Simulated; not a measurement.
# Photoemission of Si(111) with OH, part 2 of 4

Aim: core-level components, unfolded bands and work function of Si(111) with OH.

DFT, PBE, plane-wave PAW, scalar-relativistic; PAW set soft_1 (the session's first sound run).

So far, gap on the k-mesh (eV): step 2 (relaxation) 0.930.

## 3. Layer-resolved bands, DOS and potential

This is the main run. States are solved along the surface zone's path and weighed by where they lie along the normal, since photoemission sees the top layers. The cell holds 4 small cells, so the bands are unfolded.

input.yaml reads:

```yaml
crystal:
  lattice:
    - [7.6791796437, 0.0, 0.0]
    - [3.8395898218, 6.6503646517, 0.0]
    - [0.0, 0.0, 24.6337769138]
  atoms:
    - { symbol: H, position: [0.0538299551, 0.0501956295, 0.7186085187] }
    - { symbol: H, position: [0.5538299551, 0.0501956295, 0.7186085187] }
    - { symbol: H, position: [0.0538299551, 0.5501956295, 0.7186085187] }
    - { symbol: H, position: [0.5538299551, 0.5501956295, 0.7186085187] }
    - { symbol: O, position: [-0.0118013152, -0.0125516255, 0.6996814812] }
    - { symbol: O, position: [0.4881986848, -0.0125516255, 0.6996814812] }
    - { symbol: O, position: [-0.0118013152, 0.4874483745, 0.6996814812] }
    - { symbol: O, position: [0.4881986848, 0.4874483745, 0.6996814812] }
    - { symbol: Si, position: [-0.0021119165, -0.0036261517, 0.6313534155] }
    - { symbol: Si, position: [0.4978880835, -0.0036261517, 0.6313534155] }
    - { symbol: Si, position: [-0.0021119165, 0.4963738483, 0.6313534155] }
    - { symbol: Si, position: [0.4978880835, 0.4963738483, 0.6313534155] }
    - { symbol: Si, position: [0.8316492104, 0.330243596, 0.5994344343] }
    - { symbol: Si, position: [0.3316492104, 0.330243596, 0.5994344343] }
    - { symbol: Si, position: [0.8316492104, 0.830243596, 0.5994344343] }
    - { symbol: Si, position: [0.3316492104, 0.830243596, 0.5994344343] }
    - { symbol: Si, position: [0.8336799645, 0.3330989686, 0.5034236864] }
    - { symbol: Si, position: [0.3336799645, 0.3330989686, 0.5034236864] }
    - { symbol: Si, position: [0.8336799645, 0.8330989686, 0.5034236864] }
    - { symbol: Si, position: [0.3336799645, 0.8330989686, 0.5034236864] }
    - { symbol: Si, position: [0.1669937934, 0.1664838496, 0.4710523311] }
    - { symbol: Si, position: [0.6669937934, 0.1664838496, 0.4710523311] }
    - { symbol: Si, position: [0.1669937934, 0.6664838496, 0.4710523311] }
    - { symbol: Si, position: [0.6669937934, 0.6664838496, 0.4710523311] }
    - { symbol: Si, position: [0.166666667, 0.166666667, 0.375247085] }
    - { symbol: Si, position: [0.666666667, 0.166666667, 0.375247085] }
    - { symbol: Si, position: [0.166666667, 0.666666667, 0.375247085] }
    - { symbol: Si, position: [0.666666667, 0.666666667, 0.375247085] }
    - { symbol: Si, position: [0.0, 0.0, 0.343430893] }
    - { symbol: Si, position: [0.5, 0.0, 0.343430893] }
    - { symbol: Si, position: [0.0, 0.5, 0.343430893] }
    - { symbol: Si, position: [0.5, 0.5, 0.343430893] }
    - { symbol: H, position: [0.0, 0.0, 0.284162677] }
    - { symbol: H, position: [0.5, 0.0, 0.284162677] }
    - { symbol: H, position: [0.0, 0.5, 0.284162677] }
    - { symbol: H, position: [0.5, 0.5, 0.284162677] }
kpoints:
  mp_grid: { grid: [3, 3, 1] }
scf:
  occupations: { method: fermi_dirac, width: 0.02 }
  n_extra_bands: 36
hamiltonian:
  xc: pbe
  pseudopotentials: { kind: paw, paw: { folder: soft_1 } }
output:
  forces: true
  write_potential: true
  volumetric_format: []
  dos:
    projected:
      site_lists:
        adsorbate: [4, 0, 5, 1, 6, 2, 7, 3]
        layer_1: [8, 9, 10, 11]
        layer_2: [12, 13, 14, 15]
        layer_3: [16, 17, 18, 19]
        middle: [20, 21, 22, 23]
        other_layers: [24, 25, 26, 27, 28, 29, 30, 31, 32, 33, 34, 35]
    de: 0.05
    e_range: [-30, 12]
    method: { smearing: { sigma: 0.12, scheme: gaussian } }
  eigenstates:
    kpoints:
      - [0.33333333, -0.33333333, 0.0]
      - [0.25, -0.375, 0.0]
      - [0.16666667, -0.41666667, 0.0]
      - [0.08333333, -0.45833333, 0.0]
      - [0.0, 0.5, 0.0]
      - [-0.08333333, 0.45833333, 0.0]
      # [... 29 more points ...]
      - [0.25, 0.5, 0.0]
      - [0.29166667, -0.41666667, 0.0]
    e_range: [-8.0, 6.0]
    unfold:
      supercell_matrix: [[2, 0, 0], [0, 2, 0], [0, 0, 1]]
      layers:
        axis: 3
        edges: [0.121784, 0.386171, 0.398169, 0.604602, 0.615392, 0.880984]
efield:
  axis: 3
  dipole_correction: true
```

On the command line:

```console
> dft run input.yaml --threads 4 --pin off --max-ram 11264MiB --backend cpu --events-out ev --progress --plain --runs-dir out
```

Numbers of over 12 decimals in the logs are rounded to 6 here.

The program printed:

```text
[...]
Crystal: 36 atoms, lattice volume = 1258.031 Å³
Basis set: ecut = 420 eV, 24545 PW (Γ), exchange–correlation on 108×108×360 points (8 copies of the dense FFT grid, shifted against one another)
Bands: 100, of which v1, the nominal top of the filled ones, is band 64 counted from 1 (63 counted from 0)
Symmetry: 4 space group operations
[...]
k-points: 5 of 9 (time reversal used)
[...]
SCF iter   1: F=—  HF=-17667.238586 eV  |F-HF|=—  |Δ(HF+E_count)|=         —  Δρ=5.45e-2  dr2=3.56e1  ethr=3.10e-3  p=0.000 e·Å  D=2.58e-7 V/Å  ΔV_dip=-0.00 eV  dr2_dipole=5.71e-2  V_vac-E_F(+/−)=6.24/6.24 eV  ⟨swp⟩=10.0  Hψ=3247  notcnv=0  defer=40
[...]
SCF iter  11: F=-17657.412342 eV  HF=-17657.412342 eV  |F-HF|=1.83e-8  |Δ(HF+E_count)|=   2.10e-7  Δρ=2.10e-6  dr2=5.07e-8  ethr=7.81e-11  p=0.054 e·Å  D=7.73e-3 V/Å  ΔV_dip=-0.19 eV  dr2_dipole=2.00e-9  V_vac-E_F(+/−)=3.84/4.03 eV  ⟨swp⟩=25.6  Hψ=5954  notcnv=0
SCF 1 converged in 11 iterations: F = -17657.412342 eV  dr2 = 5.07e-8
[...]
NSCF: frozen V_eff on 37 k-points
efield: sawtooth ramp at fractional position 0.9514 (kept from the solve that this one continues, or follows in the run), width 0.1000; the density the first Hamiltonian is built on has a dipole p = 0.054 e·Å; the dipole correction subtracts the counter field D = 7.73e-3 V/Å, which shifts the + side's vacuum level by -0.19 eV against the − side's; the planar-averaged density in the ramp window peaks in size at 4.2e-6 e/Å³
[...]
SCF converged after 11 iterations
Free energy (F): -17657.412342 eV
[...]
Internal energy: -17657.412342 eV  (E = F + TS)
E sigma→0 (E₀):  -17657.412342 eV
Fermi energy:    0.511394 eV
Dipole field:    D = 0.007702 V/Å  (p = 0.053545 e·Å, saw-weighted, corrected)
Work function:   Φ+ = 3.8370 eV   Φ− = 4.0268 eV
[...]
--- Forces (eV/Å), atoms counted from 1 ---
  atom   1  H     -0.01682531    -0.00757164    -0.01271662
  atom   2  H     -0.01682531    -0.00757164    -0.01271662
  atom   3  H     -0.01682531    -0.00757164    -0.01271662
  atom   4  H     -0.01682531    -0.00757164    -0.01271662
  atom   5  O      0.01602929     0.00372038     0.01089477
  atom   6  O      0.01602929     0.00372038     0.01089477
  atom   7  O      0.01602929     0.00372038     0.01089477
  atom   8  O      0.01602929     0.00372038     0.01089477
  atom   9  Si    -0.00004502     0.00817605     0.00003640
  atom  10  Si    -0.00004502     0.00817605     0.00003640
  atom  11  Si    -0.00004502     0.00817605     0.00003640
  atom  12  Si    -0.00004502     0.00817605     0.00003640
  atom  13  Si    -0.00009508    -0.00301013     0.00232594
  atom  14  Si    -0.00009508    -0.00301013     0.00232594
  atom  15  Si    -0.00009508    -0.00301013     0.00232594
  atom  16  Si    -0.00009508    -0.00301013     0.00232594
  atom  17  Si    -0.00019677     0.00185758    -0.00101760
  atom  18  Si    -0.00019677     0.00185758    -0.00101760
  atom  19  Si    -0.00019677     0.00185758    -0.00101760
  atom  20  Si    -0.00019677     0.00185758    -0.00101760
  atom  21  Si    -0.00006167    -0.00092987     0.00145803
  atom  22  Si    -0.00006167    -0.00092987     0.00145803
  atom  23  Si    -0.00006167    -0.00092987     0.00145803
  atom  24  Si    -0.00006167    -0.00092987     0.00145803
  atom  25  Si     0.00094615    -0.00245235    -0.07937243
  atom  26  Si     0.00094615    -0.00245235    -0.07937243
  atom  27  Si     0.00094615    -0.00245235    -0.07937243
  atom  28  Si     0.00094615    -0.00245235    -0.07937243
  atom  29  Si    -0.00023706     0.00077755     0.84936698
  atom  30  Si    -0.00023706     0.00077755     0.84936698
  atom  31  Si    -0.00023706     0.00077755     0.84936698
  atom  32  Si    -0.00023706     0.00077755     0.84936698
  atom  33  H      0.00049873    -0.00056027    -0.77098614
  atom  34  H      0.00049873    -0.00056027    -0.77098614
  atom  35  H      0.00049873    -0.00056027    -0.77098614
  atom  36  H      0.00049873    -0.00056027    -0.77098614
  max |Σ_I F_I| component: 5.31e-5 eV/Å
--- Band table (eV; the first three rows and the last of 5) ---
  k-point 0: bands = [... 60 lower, -0.4899, -0.4298, -0.0449, 0.0552, 0.9855, 0.9866, 0.9989, 1.4647, ... 32 higher]
  k-point 1: bands = [... 60 lower, -1.3862, -1.0251, -0.9479, -0.4138, 1.1198, 1.7277, 1.7877, 1.8935, ... 32 higher]
  k-point 2: bands = [... 60 lower, -1.3898, -1.0206, -0.9448, -0.4099, 1.1219, 1.7297, 1.7897, 1.8901, ... 32 higher]
  k-point 4: bands = [... 60 lower, -1.6815, -1.3839, -1.2941, -1.2924, 2.0544, 2.1938, 2.2608, 2.2612, ... 32 higher]
```

Elapsed: 6.1 min, on 4 threads of Intel Xeon at 2.50GHz (Skylake/Cascade Lake), shared host; peak memory 4.8 GiB; 24 min of CPU time.

This step gave:

```
Fermi energy                                                        : 0.5114 eV
zero of energy                                                      : valence-band maximum
share of occupied states in no projected shell                      : 0.0118 of the occupied states in the window
upper vacuum level less the lowest empty level (Kohn–Sham affinity) : 3.363 eV
```

A(k,E), total over k along the path and E. Zero: valence-band maximum.

Values in eV⁻¹, 12 rows by 16 columns, each cell a mean:
```
1.1 1.2 2.7 3.7 4.3 5.1 6.1 6.0 5.0 2.9 2.0 2.0 1.8 1.9 2.2 1.2
1.8 2.0 1.8 2.0 2.9 4.1 3.1 3.3 2.3 2.2 2.2 1.1 1.2 2.5 2.5 1.8
1.1 1.1 1.0 1.0 1.1 1.3 2.4 2.0 1.9 1.8 2.0 3.0 2.8 2.5 1.1 1.1
0.0 0.0 0.0 0.0 0.1 0.1 0.3 0.2 0.1 0.5 1.1 1.0 1.0 0.3 0.1 0.0
0.0 0.0 0.0 0.0 0.2 1.3 3.0 2.1 1.1 0.2 0.1 0.1 0.1 0.0 0.0 0.0
0.1 0.1 0.4 1.2 2.7 3.3 2.8 3.4 2.7 2.0 1.2 1.1 1.0 0.2 0.1 0.0
1.8 1.4 1.6 2.6 2.5 2.3 1.0 1.3 2.6 2.5 2.6 2.4 2.1 2.4 1.8 1.9
1.9 2.5 2.8 2.2 2.2 0.2 0.2 0.2 0.8 2.0 1.4 1.7 2.0 2.5 2.3 1.8
2.6 2.8 2.6 2.4 1.9 2.1 1.9 2.0 2.0 2.1 2.4 2.4 2.3 2.3 2.8 2.6
1.7 1.5 1.5 1.4 1.1 1.1 0.9 0.9 1.1 1.4 1.3 0.8 0.7 0.8 1.4 1.7
0.7 1.4 1.4 0.7 0.5 0.4 0.3 0.3 0.4 0.6 1.2 1.1 0.3 0.2 0.2 0.3
2.5 1.6 1.0 0.8 0.5 0.8 0.8 0.8 0.6 0.5 0.9 1.9 2.6 2.6 2.8 2.8
```
Columns: k along the path (Å⁻¹) from 0 to 2.58; rows upwards: E (eV) from -7.24 to 4.19.

A(k,E), top over k along the path and E. Zero: valence-band maximum.

Values in eV⁻¹, 12 rows by 16 columns, each cell a mean:
```
0.27 0.25 0.39 0.66 1.24 1.37 1.54 1.59 1.14 0.57 0.39 0.29 0.25 0.29 0.43 0.28
0.23 0.26 0.27 0.30 0.32 0.39 0.45 0.37 0.41 0.55 0.46 0.23 0.26 0.45 0.35 0.23
0.19 0.19 0.22 0.29 0.40 0.45 0.45 0.51 0.45 0.33 0.40 0.57 0.53 0.40 0.18 0.20
0.01 0.01 0.01 0.01 0.01 0.03 0.11 0.05 0.02 0.08 0.15 0.12 0.12 0.03 0.01 0.01
0.01 0.01 0.01 0.01 0.05 0.38 0.69 0.53 0.28 0.04 0.02 0.01 0.01 0.01 0.01 0.01
0.01 0.02 0.09 0.34 0.60 0.48 0.25 0.39 0.51 0.42 0.30 0.30 0.28 0.06 0.02 0.01
0.46 0.39 0.50 0.43 0.36 0.25 0.15 0.17 0.33 0.40 0.36 0.38 0.37 0.55 0.48 0.49
0.51 0.59 0.38 0.45 0.35 0.09 0.11 0.09 0.11 0.45 0.41 0.32 0.30 0.37 0.47 0.48
0.58 0.69 0.99 0.98 1.08 1.32 1.24 1.29 1.24 1.03 1.02 1.02 1.02 0.92 0.73 0.62
0.86 0.87 0.77 0.59 0.66 0.72 0.58 0.60 0.72 0.73 0.58 0.45 0.46 0.58 0.82 0.85
0.33 0.50 0.44 0.24 0.09 0.06 0.05 0.05 0.07 0.15 0.44 0.39 0.10 0.07 0.08 0.12
0.66 0.38 0.15 0.10 0.06 0.09 0.09 0.09 0.07 0.07 0.13 0.49 0.80 0.83 0.88 0.81
```
Columns: k along the path (Å⁻¹) from 0 to 2.58; rows upwards: E (eV) from -7.24 to 4.19.

A(k,E), middle over k along the path and E. Zero: valence-band maximum.

Values in eV⁻¹, 12 rows by 16 columns, each cell a mean:
```
0.48 0.49 1.39 1.81 1.73 1.72 2.09 2.08 1.86 1.36 0.97 1.02 0.91 0.95 0.99 0.52
1.00 1.13 1.00 1.02 1.43 2.11 1.62 1.70 1.10 1.07 1.15 0.57 0.65 1.21 1.43 0.98
0.73 0.67 0.58 0.57 0.50 0.57 1.17 1.00 0.91 0.81 0.86 1.37 1.26 1.29 0.67 0.76
0.02 0.02 0.02 0.02 0.03 0.04 0.15 0.08 0.05 0.30 0.71 0.65 0.64 0.17 0.03 0.02
0.01 0.01 0.02 0.02 0.08 0.60 1.24 0.92 0.50 0.08 0.04 0.04 0.04 0.02 0.01 0.01
0.03 0.04 0.18 0.54 1.15 1.48 1.55 1.62 1.19 0.75 0.53 0.50 0.45 0.10 0.03 0.02
0.99 0.76 0.76 1.22 1.29 1.31 0.55 0.76 1.37 1.43 1.32 1.18 1.00 1.16 0.97 1.05
0.81 1.20 1.36 1.07 1.10 0.09 0.03 0.03 0.44 0.86 0.65 0.94 1.22 1.35 1.00 0.77
0.73 0.79 0.71 0.69 0.46 0.41 0.37 0.39 0.42 0.61 0.62 0.52 0.47 0.52 0.88 0.73
0.56 0.42 0.49 0.58 0.23 0.19 0.17 0.17 0.20 0.38 0.49 0.16 0.12 0.15 0.37 0.58
0.29 0.63 0.59 0.23 0.18 0.14 0.10 0.11 0.16 0.20 0.42 0.48 0.11 0.08 0.08 0.11
1.17 0.74 0.41 0.31 0.19 0.31 0.29 0.31 0.24 0.21 0.38 0.75 1.07 1.10 1.21 1.27
```
Columns: k along the path (Å⁻¹) from 0 to 2.58; rows upwards: E (eV) from -7.24 to 4.19.

A(k,E), bottom over k along the path and E. Zero: valence-band maximum.

Ten even steps from '_' (0.01 eV⁻¹) to '@' (2.78 eV⁻¹), each cell a mean:
```
..::..::--------::==##==::::**%%++==------------::..--::....
______....::::--====++%%@@@@**==::....__________..::::..____
........__....::--====--------::....::::..........::--::....
::::......::....::--==--::::==--......::..______..::......::
______________________..::..____::::::::::----::--::....____
____________________________________......::::::..__________
____________________________________________________________
____________________________________________________________
______________________::--::....____________________________
__________________::--++++++++--..__________________________
____________....==--==::..::----::--::..____________________
____....____::--::::--......::----::::--==----::::..________
....______..--::::::__________..::..__........::::..........
____..::----::::::______________::::..........::::----..____
==--::--::....--..________________::::____________..::------
--==++--::----____..............____::--::::::--------++====
::::::......__..__________________..____..::::::..::....::::
____________________________________________________________
__________....______________________________________________
______....______________________________..__________________
::::::..__::::::..::::::::::::::....::::..................::
..........______________________________....::::::::........
```
Columns: k along the path (Å⁻¹) from 0 to 2.58; rows upwards: E (eV) from -7.24 to 4.19.

Peaks of A(k,E) at the labelled points: for each region the eleven nearest the zero at most, each over 6 % of that point's highest, less those above the energy where the solved bands run out; weight and spread sum the levels within three half widths or 0.3 eV, so near peaks share levels. Peaks of the spectral function, the first 40 of 131 rows:

| point | weight on | E (eV) | A (1/eV) | weight near the peak | rms spread of levels (eV) |
| --- | --- | --- | --- | --- | --- |
| K | total | -4.48 | 6.885 | 2 | 0.118 |
| K | total | -4.24 | 6.957 | 3 | 0.19 |
| K | total | -4.02 | 6.788 | 2 | 0.115 |
| K | total | -3.42 | 6.921 | 2 | 0.083 |
| K | total | -3.26 | 6.986 | 2 | 0.083 |
| K | total | -2.36 | 6.579 | 2 | 0.141 |
| K | total | -2.08 | 6.592 | 2 | 0.141 |
| K | total | 2 | 6.445 | 1 | 0 |
| K | total | 2.54 | 7.127 | 2 | 0.071 |
| K | total | 2.68 | 7.121 | 2 | 0.071 |
| K | total | 4.08 | 6.344 | 1 | 0 |
| K | top | -4.48 | 2.845 | 0.68 | 0.114 |
| K | top | -4.24 | 1.849 | 0.879 | 0.187 |
| K | top | -4.02 | 1.395 | 0.459 | 0.114 |
| K | top | -3.26 | 2.962 | 0.517 | 0.054 |
| K | top | -2.36 | 0.992 | 0.486 | 0.129 |
| K | top | -2.08 | 2.219 | 0.486 | 0.129 |
| K | top | 2 | 1.138 | 0.177 | - |
| K | top | 2.54 | 0.709 | 0.237 | 0.07 |
| K | top | 2.68 | 0.989 | 0.237 | 0.07 |
| K | top | 4.08 | 1.608 | 0.254 | 0 |
| K | middle | -4.48 | 2.672 | 0.721 | 0.117 |
| K | middle | -4.24 | 2.235 | 0.849 | 0.168 |
| K | middle | -4.02 | 0.981 | 0.455 | 0.104 |
| K | middle | -3.42 | 2.829 | 0.801 | 0.083 |
| K | middle | -3.26 | 2.723 | 0.801 | 0.083 |
| K | middle | -2.36 | 3.781 | 1.13 | 0.141 |
| K | middle | -2.08 | 3.644 | 1.13 | 0.141 |
| K | middle | 2 | 4.455 | 0.694 | 0 |
| K | middle | 2.54 | 3.764 | 1.065 | 0.071 |
| K | middle | 2.68 | 3.83 | 1.065 | 0.071 |
| K | middle | 4.08 | 2.751 | 0.434 | 0 |
| K | bottom | -4.48 | 1.065 | 0.497 | 0.107 |
| K | bottom | -4.24 | 2.464 | 1.096 | 0.165 |
| K | bottom | -4.02 | 3.917 | 0.953 | 0.111 |
| K | bottom | -3.42 | 3.094 | 0.574 | 0.061 |
| K | bottom | -3.26 | 0.871 | 0.574 | 0.061 |
| K | bottom | -2.36 | 1.46 | 0.294 | 0.119 |
| K | bottom | -2.08 | 0.484 | 0.294 | 0.119 |
| K | bottom | 2 | 0.744 | 0.113 | 0 |

The DOS has structure finer than the step of the table below, so its rows give means over 2 eV, whole bins alone (the curve runs from -22.5 to 4.58 eV). Peaks (eV: height): total -20.6: 34.5, -4.1: 30.4, -1.8: 30.0, 4.2: 47.1; Si 3p -2.9: 20.5, -2.3: 19.3, -1.8: 25.3, 4.2: 23.1; Si 3s -10.8: 7.74, -9.7: 8.12, -9.4: 11.0, -6.4: 7.57; O 2p -9.3: 4.25, -8.1: 6.21, -5.0: 3.79, -4.1: 9.60; H 1s -20.6: 4.54, -6.4: 2.06, -4.1: 2.88, 4.1: 2.44.

The DOS by E, zero at the valence-band maximum; means over each step; values in states/eV/cell:

| E (eV) | total | Si 3p | Si 3s | O 2p | H 1s | O 2s |
| --- | --- | --- | --- | --- | --- | --- |
| -20 | 4.00 | 0.267 | 0.177 | 0.0967 | 0.526 | 2.90 |
| -18 | 0 | 0 | 0 | 0 | 0 | 0 |
| -16 | 0 | 0 | 0 | 0 | 0 | 0 |
| -14 | 0 | 0 | 0 | 0 | 0 | 0 |
| -12 | 0.884 | 0.115 | 0.731 | 0.0141 | 0.0137 | 0.00123 |
| -10 | 9.09 | 1.88 | 5.56 | 1.17 | 0.379 | 0.00935 |
| -8 | 7.17 | 1.97 | 3.14 | 1.39 | 0.534 | 0.0666 |
| -6 | 9.12 | 3.87 | 2.97 | 1.41 | 0.559 | 0.199 |
| -4 | 15.8 | 8.79 | 1.09 | 4.81 | 0.842 | 0.0942 |
| -2 | 16.1 | 13.6 | 0.647 | 1.17 | 0.354 | 0.0304 |
| 0 | 2.25 | 1.95 | 0.107 | 0.0762 | 0.00572 | 0.00305 |
| 2 | 13.0 | 7.29 | 2.66 | 0.208 | 0.360 | 0.154 |

This run's widths, added to any smearing of the DOS itself: Gaussian 0.1 eV, Lorentzian 0.05 eV plus 0.08 an eV of depth. The intensity by binding energy, zero at the valence-band maximum; values in % of the maximum within 13 eV:

| binding energy (eV) | 21.2 eV | 60 eV | 1486.7 eV | 8047.8 eV |
| --- | --- | --- | --- | --- |
| -1 | 0.751 | 0.813 | 1.36 | 0.947 |
| 0 | 2.50 | 3.11 | 4.73 | 1.74 |
| 1 | 10.9 | 13.3 | 20.0 | 5.14 |
| 2 | 25.6 | 28.3 | 45.9 | 21.2 |
| 3 | 39.0 | 39.5 | 50.0 | 25.7 |
| 4 | 97.0 | 97.3 | 58.4 | 34.0 |
| 5 | 47.3 | 50.5 | 45.9 | 32.9 |
| 6 | 23.5 | 24.2 | 62.7 | 54.7 |
| 7 | 19.2 | 19.0 | 68.7 | 63.9 |
| 8 | 37.9 | 35.3 | 73.6 | 68.8 |
| 9 | 27.0 | 25.3 | 80.8 | 80.5 |
| 10 | 19.4 | 19.5 | 88.3 | 88.7 |
| 11 | 6.56 | 7.52 | 51.3 | 52.1 |
| 12 | - | 2.71 | 17.5 | 17.5 |
| 13 | - | 1.40 | 6.80 | 6.33 |
| 14 | - | 1.04 | 4.50 | 3.82 |
| 15 | - | 0.936 | 3.96 | 3.02 |
| 16 | - | 1.01 | 4.33 | 2.96 |
| 17 | - | 1.30 | 5.75 | 3.59 |
| 18 | - | 2.08 | 9.43 | 5.51 |
| 19 | - | 4.38 | 20.3 | 11.4 |
| 20 | - | 12.8 | 59.9 | 33.1 |
| 21 | - | 16.0 | 75.0 | 41.3 |
| 22 | - | 5.43 | 25.3 | 14.0 |

(Continued in part 3 of 4.)

[Logs are printed without paths, hosts, clocks, repeated set-up lines and the standing remarks that a program may print on its own settings, such as how far it seeks lower states.]

[Hosts, paths, dates, database ids (printed as entryN), source tags and the programs' standing remarks are cut or masked in the printed files.]

[Maps of the electrostatic potential energy from the program leave out the sawtooth potential of an applied field or a dipole correction, so their vacuum need not be flat; work functions include it.]
